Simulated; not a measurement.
# Gate voltage at the highest density: 2H-VS2 monolayer

A layer charged from two gates alike needs a voltage that grows with the carrier density; the slope is e over the total capacitance.

Set-up. Plane waves with PAW datasets (the program's set soft_2), PBE-D3(BJ); isolated slab, charged sheets 4.5 Å from the outer atoms behind model barriers, atoms held, Fermi-Dirac smearing of 0.02585 eV. The voltage is that of the gates (their mean) against the layer's Fermi level, from the uncharged case, which has no gap over 0.05 eV.

```tsv
run	added electrons (10¹³ per cm²)	gate voltage (V)
run 1	−1.00	−0.32
run 2	−2.00	−0.65
run 3	−4.00	−1.29
run 4	−7.00	−2.27
run 5	−11.00	?
```

**Question.** What value belongs in the row marked “?”, and how far can the other rows tell?

A least-squares line through the 4 rows shown has slope 0.3245 and intercept 0.0033; no row lies more than 0.01 V off it. The capacitance is 1.602/0.3245 = 4.94 µF/cm², against 3.94 µF/cm² for plates 4.5 Å apart in vacuum on both sides; it is the larger, as where the added charge has its centre outside the outer atoms (not examined here). At −11.00 it gives 0.3245 × (−11.00) + 0.0033 = −3.57 V, beyond the rows fitted. Rounding and scatter of the rows alone allow about ±0.012 V there.

The run itself gives −3.58 V: a miss of −0.01 V, or 0.3 % of the value. The line holds within the rounding of the rows.

Caveats: The gates are model sheets, not atoms, and low densities sample few k-points.

Wall times in the study that this comes from, which may hold more runs than are used here (PBE-D3(BJ), spin-polarised, VS2, 3 atoms, cutoff 420 eV), all on 4 threads of Arm Neoverse V1, shared host:

| run | charge | k-mesh | wall time |
| --- | --- | --- | --- |
| cell relaxation | 0 | 12×12×1 | 37 s |
| SCF, bands and DOS | 0 | 54×54×1 | 2.3 min |
| SCF and bands | +0.00855 | 54×54×1 | 2.3 min |
| SCF and bands | +0.0171 | 54×54×1 | 2.3 min |
| SCF and bands | +0.034202 | 54×54×1 | 2.3 min |
| SCF and bands | +0.059852 | 54×54×1 | 2.3 min |
| SCF and bands | +0.094054 | 54×54×1 | 2.3 min |
| SCF, bands and DOS | -0.0171 | 54×54×1 | 2.3 min |
| SCF, bands and DOS | -0.051302 | 54×54×1 | 2.3 min |
| relaxation of atoms | -0.051302 | 18×18×1 | 26 s |
| relaxation of atoms | -0.0171 | 18×18×1 | 26 s |

[Logs are printed without paths, hosts, clocks, repeated set-up lines and the standing remarks that a program may print on its own settings, such as how far it seeks lower states.]
